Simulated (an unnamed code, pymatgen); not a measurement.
# B₄TeMo: calculated diffraction lines

```cif
data_sample
_cell_length_a 3.00019
_cell_length_b 3.00019
_cell_length_c 10.60709
_cell_angle_alpha 90.0000
_cell_angle_beta 90.0000
_cell_angle_gamma 120.0000
_space_group_name_H-M_alt 'P6/mmm'
_space_group_IT_number 191
loop_
_space_group_symop_operation_xyz
  'x,y,z'
  '-x,-y,-z'
  'x-y,x,z'
  '-x+y,-x,-z'
  '-y,x-y,z'
  'y,-x+y,-z'
  '-x,-y,z'
  'x,y,-z'
  '-x+y,-x,z'
  'x-y,x,-z'
  'y,-x+y,z'
  '-y,x-y,-z'
  '-y,-x,-z'
  'y,x,z'
  '-x,-x+y,-z'
  'x,x-y,z'
  '-x+y,y,-z'
  'x-y,-y,z'
  'y,x,-z'
  '-y,-x,z'
  'x,x-y,-z'
  '-x,-x+y,z'
  'x-y,-y,-z'
  '-x+y,y,z'
loop_
_atom_site_label
_atom_site_type_symbol
_atom_site_fract_x
_atom_site_fract_y
_atom_site_fract_z
_atom_site_occupancy
  Te1 Te 0.000000 0.000000 0.000000 1
  Mo1 Mo 0.000000 0.000000 0.500000 1
  B1 B 0.666667 0.333333 0.34606 1
```

The structure is made up (other elements in a known structure type) and was relaxed with DFT (PBE) in that symmetry; it need not be stable.

Give the powder pattern for neutrons of λ = 1.1545 Å (absorption by B left out), 2θ from 1° to 75° (lines of intensity 1 or more; isotropic B of 0.74 Å² (Te), 0.64 Å² (Mo) and 1.36 Å² (B)).

```
2θ (°)    d (Å)      I     hkl
 6.239  10.6071  100.0     001
12.497   5.3035    3.8     002
18.793   3.5357   24.7     003
26.446   2.5236    4.8     101
28.647   2.3333   44.1     102
32.008   2.0937   15.9     103
36.244   1.8559   42.1     104
38.116   1.7678   14.5     006
44.785   1.5153    3.9     007
45.264   1.5001   34.6     110
45.740   1.4853    9.6     111
47.145   1.4435    1.9     112
49.418   1.3809   17.9     113
51.618   1.3259    1.9     008
52.335   1.3090    2.8     107
54.449   1.2618   11.7     202
56.508   1.2194    4.5     203
58.521   1.1810    5.2     108
58.654   1.1786    1.1     009
59.313   1.1666   14.8     204
60.620   1.1438   31.4     116
65.071   1.0733    2.0     109
65.569   1.0661    9.4     117
71.049   0.9935    5.8     118
71.646   0.9863    1.2     207
72.004   0.9820   11.9  1 0 10
73.425   0.9656   12.6     212
```

The strongest lines are 001 at 6.24°, 102 at 28.65° and 104 at 36.24°. Calculated with pymatgen: kinematic powder neutron diffraction, constant wavelength, bound coherent scattering lengths of natural elements, Lorentz factor 1/(sin² θ cos θ), nuclear scattering alone.

Intensity goes as |F|² × multiplicity × Lorentz factor, with F = Σ b exp(−B s²) × Σ exp 2πi(hx + ky + lz) over the elements, s = sin θ/λ (b in fm):

| hkl | s (Å⁻¹) | Te: b·T × phase sum | Mo: b·T × phase sum | B: b·T × phase sum | abs F | m | L | I |
| --- | --- | --- | --- | --- | --- | --- | --- | --- |
| 001 | 0.047 | 5.79 × (1.00) | 6.71 × (-1.00) | 5.28 × (-2.27) | 12.9 | 2 | 338.2 | 100.0 |
| 007 | 0.330 | 5.35 × (1.00) | 6.26 × (-1.00) | 4.57 × (-3.53) | 17.1 | 2 | 7.5 | 3.8 |
| 002 | 0.094 | 5.76 × (1.00) | 6.68 × (1.00) | 5.24 × (-1.42) | 5.0 | 2 | 84.9 | 3.7 |

For 001, |F| is 38 % of what all atoms in phase would give; for 002 it is 15 %.

Wall times of the underlying runs (B4TeMo), all on 4 threads of AMD EPYC 9R14 (Zen 4), shared host:

| program | run | level | atoms | k-mesh | cutoff | wall time |
| --- | --- | --- | --- | --- | --- | --- |
| pymatgen | neutron powder pattern | – | – | – | – | 1.1 s |
| unnamed code | cell relaxation | PBE | 6 | 9×9×4 | 420 eV | 15 s |

[Logs are printed without paths, hosts, clocks, repeated set-up lines and the standing remarks that a program may print on its own settings, such as how far it seeks lower states.]

[A formula made up here can match a known compound.]
